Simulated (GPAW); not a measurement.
**Work function of OH/Ag(110) at several levels**

How far do functional and basis move the work function of OH/Ag(110)?

Program: GPAW 26.7.0. Level of theory: GPAW, PAW setups; slab in vacuum, relaxation, in the first sound run; inputs show where later runs differ. Results are calculated unless marked as measured.

## Step 1: The starting structure

The cell holds 7 atoms: 5 Ag, 1 O and 1 H. Its edges and angles: a = 4.090 Å, b = 2.892 Å, c = 25.284 Å, α = 90.0°, β = 90.0°, γ = 90.0°. Vacuum lies along c.

## Step 2: Relaxing the atoms

Forces are removed first; all later runs use this geometry. The lowest 3 atoms are held at bulk positions and keep their forces.

File run.py:

```python
import json
import numpy as np
from ase import Atoms
from ase.constraints import FixAtoms
from ase.optimize import BFGS
from gpaw import GPAW, PW

slab = Atoms(
    ['Ag', 'Ag', 'Ag', 'Ag', 'Ag', 'O', 'H'],
    positions=[
        [0.00000, 0.00000, 9.00000],
        [2.04500, 1.44603, 10.44603],
        [0.00000, 0.00000, 11.89207],
        [2.04500, 1.44603, 13.33810],
        [0.00000, 0.00000, 14.78413],
        [2.04500, 0.00000, 15.30382],
        [2.04500, 0.00000, 16.28382]],
    cell=[[4.09, 0.0, 0.0], [0.0, 2.89207, 0.0], [0.0, 0.0, 25.28382]],
    pbc=[True, True, False])

slab.calc = GPAW(mode=PW(500), xc='PBE', kpts={'size': (8, 11, 1), 'gamma': True},
                 occupations={'name': 'fermi-dirac', 'width': 0.1}, nbands='160%',
                 convergence={'density': 1e-05}, maxiter=200,
                 poissonsolver={'dipolelayer': 'xy'},
                 symmetry={'tolerance': 1e-3, 'extra_ids': [1, 1, 1, 0, 0, 0, 0]}, txt='slab.txt')
result = {}
slab.set_constraint(FixAtoms([0, 1, 2]))
path = []
opt = BFGS(slab, maxstep=0.2)
opt.attach(lambda: path.append((slab.get_potential_energy(), slab.positions.tolist(), slab.get_forces().tolist())))
result['relaxed'] = bool(opt.run(fmax=0.03, steps=40))
result['path'] = path
energy = slab.get_potential_energy()
fermi = slab.calc.get_fermi_level()
v = slab.calc.get_electrostatic_potential().mean((0, 1)) - fermi
n = slab.calc.get_pseudo_density().mean((0, 1))
L = slab.cell[2, 2]
z = np.arange(len(v)) * L / len(v)
low, high = slab.positions[:, 2].min(), slab.positions[:, 2].max()
below, above = np.interp([low - 6.8, high + 6.8], z, v)
slopes = [np.interp(x, z, np.gradient(v, z)) for x in (low - 6.8, high + 6.8)]
eps = np.array([[slab.calc.get_eigenvalues(k, s) for k in range(len(slab.calc.get_ibz_k_points()))]
                for s in range(slab.calc.get_number_of_spins())]) - fermi
top, bottom = eps[eps < 0].max(), eps[eps > 0].min()
dipole = slab.get_dipole_moment()[2]
print(f'energy {energy:.4f} eV, Fermi level {fermi:.4f} eV, dipole {dipole:.5f} e A')
print(f'potential 6.8 A off the faces, from the Fermi level: lower {below:.4f} eV, upper {above:.4f} eV')
print(f'slope of the potential there: lower {slopes[0]:.5f}, upper {slopes[1]:.5f} eV/A')
print(f'nearest levels on the mesh: {top:.4f} and {bottom:.4f} eV')
print('magnetic moment', round(slab.get_magnetic_moment(), 3))
result.update(energy=energy, fermi=fermi, dipole=dipole, below=below, above=above, slopes=slopes, edges=[top, bottom],
              z=z.tolist(), v=v.tolist(), n=n.tolist(), positions=slab.positions.tolist(),
              forces=slab.get_forces(apply_constraint=False).tolist(), moments=slab.get_magnetic_moments().tolist())
json.dump(result, open('result.json', 'w'))
```

The run is started by

```sh
> OMP_NUM_THREADS=1 OPENBLAS_NUM_THREADS=1 python run.py
```

The program printed:

```text
Step          Energy          fmax
BFGS:    0      -22.408025        1.732872
BFGS:    1      -22.452999        1.212945
BFGS:    2      -22.534123        1.720325
BFGS:    3      -22.630154        0.988792
BFGS:    4      -22.646438        0.480377
BFGS:    5      -22.655172        0.542030
BFGS:    6      -22.671896        0.592993
BFGS:    7      -22.692323        0.692648
BFGS:    8      -22.709655        0.538643
BFGS:    9      -22.718192        0.349901
BFGS:   10      -22.721703        0.322889
BFGS:   11      -22.728679        0.465421
BFGS:   12      -22.734353        0.922968
BFGS:   13      -22.743361        0.556295
BFGS:   14      -22.751640        0.114203
BFGS:   15      -22.752548        0.017478
energy -22.7292 eV, Fermi level -0.2434 eV, dipole 0.03421 e A
potential 6.8 A off the faces, from the Fermi level: lower 4.1568 eV, upper 3.6319 eV
slope of the potential there: lower -0.00004, upper -0.00003 eV/A
nearest levels on the mesh: -0.0037 and 0.0011 eV
magnetic moment 0.0
```

The job ended after 1.8 h (1 thread of Arm Neoverse V1, shared host; peak memory 0.57 GiB).

Step by step:

```
step  energy less that of the first step (eV)  largest force (eV/Å)
   1                                   0.0000                1.7329
   2                                  -0.0450                1.2129
   3                                  -0.1262                1.7203
   4                                  -0.2222                0.9888
   5                                  -0.2384                0.4804
   6                                  -0.2470                0.5420
   7                                  -0.2634                0.5930
   8                                  -0.2835                0.6926
   9                                  -0.3007                0.5386
  10                                  -0.3092                0.3499
  11                                  -0.3127                0.3229
  12                                  -0.3194                0.4654
  13                                  -0.3244                0.9230
  14                                  -0.3336                0.5563
  15                                  -0.3418                0.1142
  16                                  -0.3426                0.0175
```

The atoms that moved most (Å):

```
atom     dx     dy     dz  length
  O6  0.000  0.000  0.429   0.429
  H7  0.000  0.000  0.424   0.424
 Ag5  0.000  0.000  0.077   0.077
 Ag4  0.000  0.000  0.010   0.010
```

The relaxed structure:

```xyz
7
Lattice="4.0900 0.0000 0.0000 0.0000 2.8921 0.0000 0.0000 0.0000 25.2838" Properties=species:S:1:pos:R:3
Ag    0.0000    0.0000    9.0000
Ag    2.0450    1.4460   10.4460
Ag    0.0000    0.0000   11.8921
Ag    2.0450    1.4460   13.3486
Ag    0.0000    0.0000   14.8613
O     2.0450    0.0000   15.7326
H     2.0450    0.0000   16.7077
```

This step gave:

```
dipole along the normal                    : 0.03421 e·Å
levels nearest the Fermi level on the mesh : -0.003705, 0.001130 eV from the Fermi level
upper work function                        : 3.632 eV
lower work function                        : 4.157 eV
```

The electrostatic potential energy of an electron (without an applied field's), less the Fermi level, planar mean oscillates, so the rows of the table below give means over windows of 1.5 Å about each position, cut where the curve ends. Its maxima inside the range that stand out by 2 % of the span (Å: eV): 9.7: -4.52, 11.1: -4.75, 12.6: -4.41, 14.1: -3.67, 15.5: -5.54, 16.4: 2.76. Its minima: 9.0: -11.4, 10.5: -11.8, 11.9: -11.9, 13.4: -11.5, 14.9: -10.8, 15.6: -6.12, 16.8: 2.11.

The electrostatic potential energy of an electron (without an applied field's), less the Fermi level, planar mean by z; means over each step:

z (Å), electrostatic potential energy of an electron (without an applied field's), less the Fermi level, planar mean (eV) and a bar from the least value:
```
     0.75        4.1 ##############################
     2.25        4.2 ##############################
     3.75        4.2 ##############################
     5.25        4.2 ##############################
     6.75        4.0 ##############################
     8.25       -1.9 ###############
     9.75       -8.2 
    11.25       -8.3 
    12.75       -8.1 #
    14.25       -7.3 ###
    15.75       -3.4 ############
    17.25        3.0 ###########################
    18.75        3.6 #############################
    20.25        3.6 #############################
    21.75        3.6 #############################
    23.25        3.6 #############################
    24.75        3.7 #############################
```

The pseudo valence density, planar mean oscillates, so the rows of the table below give means over windows of 1.5 Å about each position, cut where the curve ends. Its maxima inside the range that stand out by 2 % of the span (Å: e/Å³): 9.0: 1.60, 10.5: 1.62, 11.8: 1.56, 13.3: 1.61, 14.8: 1.60. Its minima: 9.7: 0.492, 11.2: 0.502, 12.5: 0.498, 14.0: 0.441.

Table of pseudo valence density, planar mean by z; means over each step:

| z (Å) | pseudo valence density, planar mean (e/Å³) |
| --- | --- |
| 5.25 | 1.4e-4 |
| 6.75 | 0.00539 |
| 8.25 | 0.478 |
| 9.75 | 1.01 |
| 11.25 | 1.01 |
| 12.75 | 1.000 |
| 14.25 | 0.947 |
| 15.75 | 0.688 |
| 17.25 | 0.0459 |
| 18.75 | 4.3e-4 |
| 20.25 | 7.7e-6 |

The relaxation lowered the energy of the cell by 0.343 eV (energies extrapolated to zero smearing; the optimiser's log prints free energies). The largest force left on a free atom is 0.017 eV/Å.

## Step 3: The slab's potential

With the geometry fixed, the planar mean of the potential gives the vacuum level on each side.

This step: GPAW, PAW setups; slab in vacuum (GPAW 26.7.0).

run.py: that of step 2 with these lines changed.

```diff
@@ -3,4 +3,2 @@
 from ase import Atoms
-from ase.constraints import FixAtoms
-from ase.optimize import BFGS
 from gpaw import GPAW, PW
@@ -13,6 +11,6 @@
         [0.00000, 0.00000, 11.89207],
-        [2.04500, 1.44603, 13.33810],
-        [0.00000, 0.00000, 14.78413],
-        [2.04500, 0.00000, 15.30382],
-        [2.04500, 0.00000, 16.28382]],
+        [2.04500, 1.44603, 13.34856],
+        [0.00000, 0.00000, 14.86128],
+        [2.04500, 0.00000, 15.73257],
+        [2.04500, 0.00000, 16.70774]],
     cell=[[4.09, 0.0, 0.0], [0.0, 2.89207, 0.0], [0.0, 0.0, 25.28382]],
@@ -24,10 +22,4 @@
                  poissonsolver={'dipolelayer': 'xy'},
-                 symmetry={'tolerance': 1e-3, 'extra_ids': [1, 1, 1, 0, 0, 0, 0]}, txt='slab.txt')
+                 symmetry={'tolerance': 1e-3}, txt='slab.txt')
 result = {}
-slab.set_constraint(FixAtoms([0, 1, 2]))
-path = []
-opt = BFGS(slab, maxstep=0.2)
-opt.attach(lambda: path.append((slab.get_potential_energy(), slab.positions.tolist(), slab.get_forces().tolist())))
-result['relaxed'] = bool(opt.run(fmax=0.03, steps=40))
-result['path'] = path
 energy = slab.get_potential_energy()
```

The program printed:

```text
energy -22.7292 eV, Fermi level -0.2434 eV, dipole 0.03412 e A
potential 6.8 A off the faces, from the Fermi level: lower 4.1571 eV, upper 3.6316 eV
slope of the potential there: lower -0.00002, upper -0.00005 eV/A
nearest levels on the mesh: -0.0037 and 0.0011 eV
magnetic moment 0.0
```

It took 13 min on 1 thread; peak memory 0.56 GiB.

Numbers from this step:

- dipole along the normal: 0.03412 e·Å
- levels nearest the Fermi level on the mesh: -0.003672, 0.001122 eV from the Fermi level

The electrostatic potential energy of an electron (without an applied field's), less the Fermi level, planar mean oscillates, so the rows of the table below give means over windows of 1.5 Å about each position, cut where the curve ends. Its maxima inside the range that stand out by 2 % of the span (Å: eV): 9.7: -4.52, 11.1: -4.75, 12.6: -4.41, 14.1: -3.67, 15.5: -5.54, 16.4: 2.76. Its minima: 9.0: -11.4, 10.5: -11.8, 11.9: -11.9, 13.4: -11.5, 14.9: -10.8, 15.6: -6.12, 16.8: 2.11.

Electrostatic potential energy of an electron (without an applied field's), less the Fermi level, planar mean against z; means over each step:

z (Å), electrostatic potential energy of an electron (without an applied field's), less the Fermi level, planar mean (eV) and a bar from the least value:
```
     0.75        4.1 ##############################
     2.25        4.2 ##############################
     3.75        4.2 ##############################
     5.25        4.2 ##############################
     6.75        4.0 ##############################
     8.25       -1.9 ###############
     9.75       -8.2 
    11.25       -8.3 
    12.75       -8.1 #
    14.25       -7.3 ###
    15.75       -3.4 ############
    17.25        3.0 ###########################
    18.75        3.6 #############################
    20.25        3.6 #############################
    21.75        3.6 #############################
    23.25        3.6 #############################
    24.75        3.7 #############################
```

The pseudo valence density, planar mean oscillates, so the rows of the table below give means over windows of 1.5 Å about each position, cut where the curve ends. Its maxima inside the range that stand out by 2 % of the span (Å: e/Å³): 9.0: 1.60, 10.5: 1.62, 11.8: 1.56, 13.3: 1.61, 14.8: 1.60. Its minima: 9.7: 0.492, 11.2: 0.502, 12.5: 0.498, 14.0: 0.441.

The pseudo valence density, planar mean by z; means over each step:

```csv
z (Å),"pseudo valence density, planar mean (e/Å³)"
5.25,1.4e-4
6.75,0.00539
8.25,0.478
9.75,1.01
11.25,1.01
12.75,1.000
14.25,0.947
15.75,0.688
17.25,0.0459
18.75,4.3e-4
20.25,7.9e-6
```

Force by atom:

| atom | x (eV/Å) | y (eV/Å) | z (eV/Å) | size |
| --- | --- | --- | --- | --- |
| Ag1 | 0.000 | 0.000 | 0.094 | 0.094 |
| Ag2 | 0.000 | 0.000 | -0.341 | 0.341 |
| Ag3 | 0.000 | 0.000 | 0.215 | 0.215 |
| Ag4 | 0.000 | 0.000 | -0.009 | 0.009 |
| Ag5 | 0.000 | 0.000 | -0.007 | 0.007 |
| O6 | 0.000 | 0.000 | 0.013 | 0.013 |
| H7 | 0.000 | 0.000 | 0.017 | 0.017 |

The potential is flat to 4.9e-5 eV/Å where it is read, so the vacuum is wide enough.

## Step 4: OptPBE vdW: xc = "optPBE-vdW"

The same geometry under optPBE-vdW, to see how far the functional moves the levels against the vacuum (the van der Waals functionals take revPBE setups).

run.py: that of step 3 with these lines changed.

```diff
@@ -18,3 +18,3 @@
 
-slab.calc = GPAW(mode=PW(500), xc='PBE', kpts={'size': (8, 11, 1), 'gamma': True},
+slab.calc = GPAW(mode=PW(500), xc='optPBE-vdW', kpts={'size': (8, 11, 1), 'gamma': True},
                  occupations={'name': 'fermi-dirac', 'width': 0.1}, nbands='160%',
```

The program printed:

```text
energy -98.8219 eV, Fermi level -0.3831 eV, dipole 0.03106 e A
potential 6.8 A off the faces, from the Fermi level: lower 4.3668 eV, upper 3.8882 eV
slope of the potential there: lower -0.00003, upper -0.00005 eV/A
nearest levels on the mesh: -0.0089 and 0.0339 eV
magnetic moment 0.0
```

It took 12 min on 1 thread; peak memory 0.8 GiB.

This step gave:

- dipole along the normal: 0.03106 e·Å
- levels nearest the Fermi level on the mesh: -0.008934, 0.03387 eV from the Fermi level
- upper work function: 3.888 eV
- lower work function: 4.367 eV

The electrostatic potential energy of an electron (without an applied field's), less the Fermi level, planar mean oscillates, so the rows of the table below give means over windows of 1.5 Å about each position, cut where the curve ends. Its maxima inside the range that stand out by 2 % of the span (Å: eV): 9.7: -4.60, 11.1: -4.83, 12.6: -4.49, 14.1: -3.73, 15.5: -5.47, 16.4: 2.88. Its minima: 9.0: -11.4, 10.5: -11.9, 11.9: -11.9, 13.4: -11.6, 14.9: -10.8, 15.6: -6.03, 16.8: 2.28.

Electrostatic potential energy of an electron (without an applied field's), less the Fermi level, planar mean against z; means over each step:

```csv
z (Å),"electrostatic potential energy of an electron (without an applied field's), less the Fermi level, planar mean (eV)"
0.75,4.34
2.25,4.37
3.75,4.37
5.25,4.36
6.75,4.17
8.25,-1.90
9.75,-8.21
11.25,-8.42
12.75,-8.12
14.25,-7.29
15.75,-3.33
17.25,3.24
18.75,3.87
20.25,3.89
21.75,3.89
23.25,3.89
24.75,3.91
```

The pseudo valence density, planar mean oscillates, so the rows of the table below give means over windows of 1.5 Å about each position, cut where the curve ends. Its maxima inside the range that stand out by 2 % of the span (Å: e/Å³): 9.0: 1.61, 10.5: 1.62, 11.8: 1.56, 13.3: 1.61, 14.8: 1.60. Its minima: 9.7: 0.490, 11.2: 0.502, 12.5: 0.497, 14.0: 0.440.

Pseudo valence density, planar mean against z; means over each step:

z (Å), pseudo valence density, planar mean (e/Å³) and a bar:
```
     3.75       0.00 
     5.25       0.00 
     6.75       0.01 
     8.25       0.48 ##############
     9.75       1.01 ##############################
    11.25       1.01 ##############################
    12.75       1.00 ##############################
    14.25       0.95 ############################
    15.75       0.69 ####################
    17.25       0.05 #
    18.75       0.00 
    20.25       0.00
```

Force by atom:

```
atom  x (eV/Å)  y (eV/Å)  z (eV/Å)   size
 Ag1     0.000     0.000    -0.211  0.211
 Ag2     0.000     0.000    -0.396  0.396
 Ag3     0.000     0.000     0.242  0.242
 Ag4     0.000     0.000     0.076  0.076
 Ag5     0.000     0.000     0.092  0.092
  O6     0.000     0.000     0.108  0.108
  H7     0.000     0.000     0.082  0.082
```

The upper face's work function is 3.888 eV, against 3.632 eV in the first plane-wave PBE run at this geometry.

## Step 5: Self-consistent run: xc = "revPBE"

The same geometry under revPBE, to see how far the functional moves the levels against the vacuum.

run.py: that of step 4 with these lines changed.

```diff
@@ -18,3 +18,3 @@
 
-slab.calc = GPAW(mode=PW(500), xc='optPBE-vdW', kpts={'size': (8, 11, 1), 'gamma': True},
+slab.calc = GPAW(mode=PW(500), xc='revPBE', kpts={'size': (8, 11, 1), 'gamma': True},
                  occupations={'name': 'fermi-dirac', 'width': 0.1}, nbands='160%',
```

The program printed:

```text
energy -20.3693 eV, Fermi level -0.1063 eV, dipole 0.03088 e A
potential 6.8 A off the faces, from the Fermi level: lower 3.9827 eV, upper 3.5067 eV
slope of the potential there: lower -0.00002, upper -0.00007 eV/A
nearest levels on the mesh: -0.0047 and 0.0050 eV
magnetic moment 0.0
```

It took 13 min on 1 thread; peak memory 0.56 GiB.

This step gave:

- dipole along the normal: 0.03088 e·Å
- levels nearest the Fermi level on the mesh: -0.004671, 0.004958 eV from the Fermi level
- upper work function: 3.507 eV
- lower work function: 3.983 eV

The electrostatic potential energy of an electron (without an applied field's), less the Fermi level, planar mean oscillates, so the rows of the table below give means over windows of 1.5 Å about each position, cut where the curve ends. Its maxima inside the range that stand out by 2 % of the span (Å: eV): 9.7: -4.64, 11.1: -4.86, 12.6: -4.53, 14.1: -3.80, 15.5: -5.65, 16.4: 2.64. Its minima: 9.0: -11.5, 10.5: -11.9, 11.9: -12.0, 13.4: -11.6, 14.9: -10.9, 15.6: -6.23, 16.8: 1.99.

The electrostatic potential energy of an electron (without an applied field's), less the Fermi level, planar mean by z; means over each step:

```
z (Å)  electrostatic potential energy of an electron (without an applied field's), less the Fermi level, planar mean (eV)
 0.75                                                                                                                3.95
 2.25                                                                                                                3.98
 3.75                                                                                                                3.98
 5.25                                                                                                                3.98
 6.75                                                                                                                3.82
 8.25                                                                                                               -2.09
 9.75                                                                                                               -8.27
11.25                                                                                                               -8.45
12.75                                                                                                               -8.16
14.25                                                                                                               -7.38
15.75                                                                                                               -3.53
17.25                                                                                                                2.91
18.75                                                                                                                3.49
20.25                                                                                                                3.51
21.75                                                                                                                3.51
23.25                                                                                                                3.51
24.75                                                                                                                3.53
```

The upper face's work function is 3.507 eV, against 3.632 eV in the first plane-wave PBE run at this geometry.

(Part 1 of 2 ends here.)

[Logs are printed without paths, hosts, clocks, repeated set-up lines and the standing remarks that a program may print on its own settings, such as how far it seeks lower states.]

[Hosts, paths, dates, database ids (printed as entryN), source tags and the programs' standing remarks are cut or masked in the printed files.]
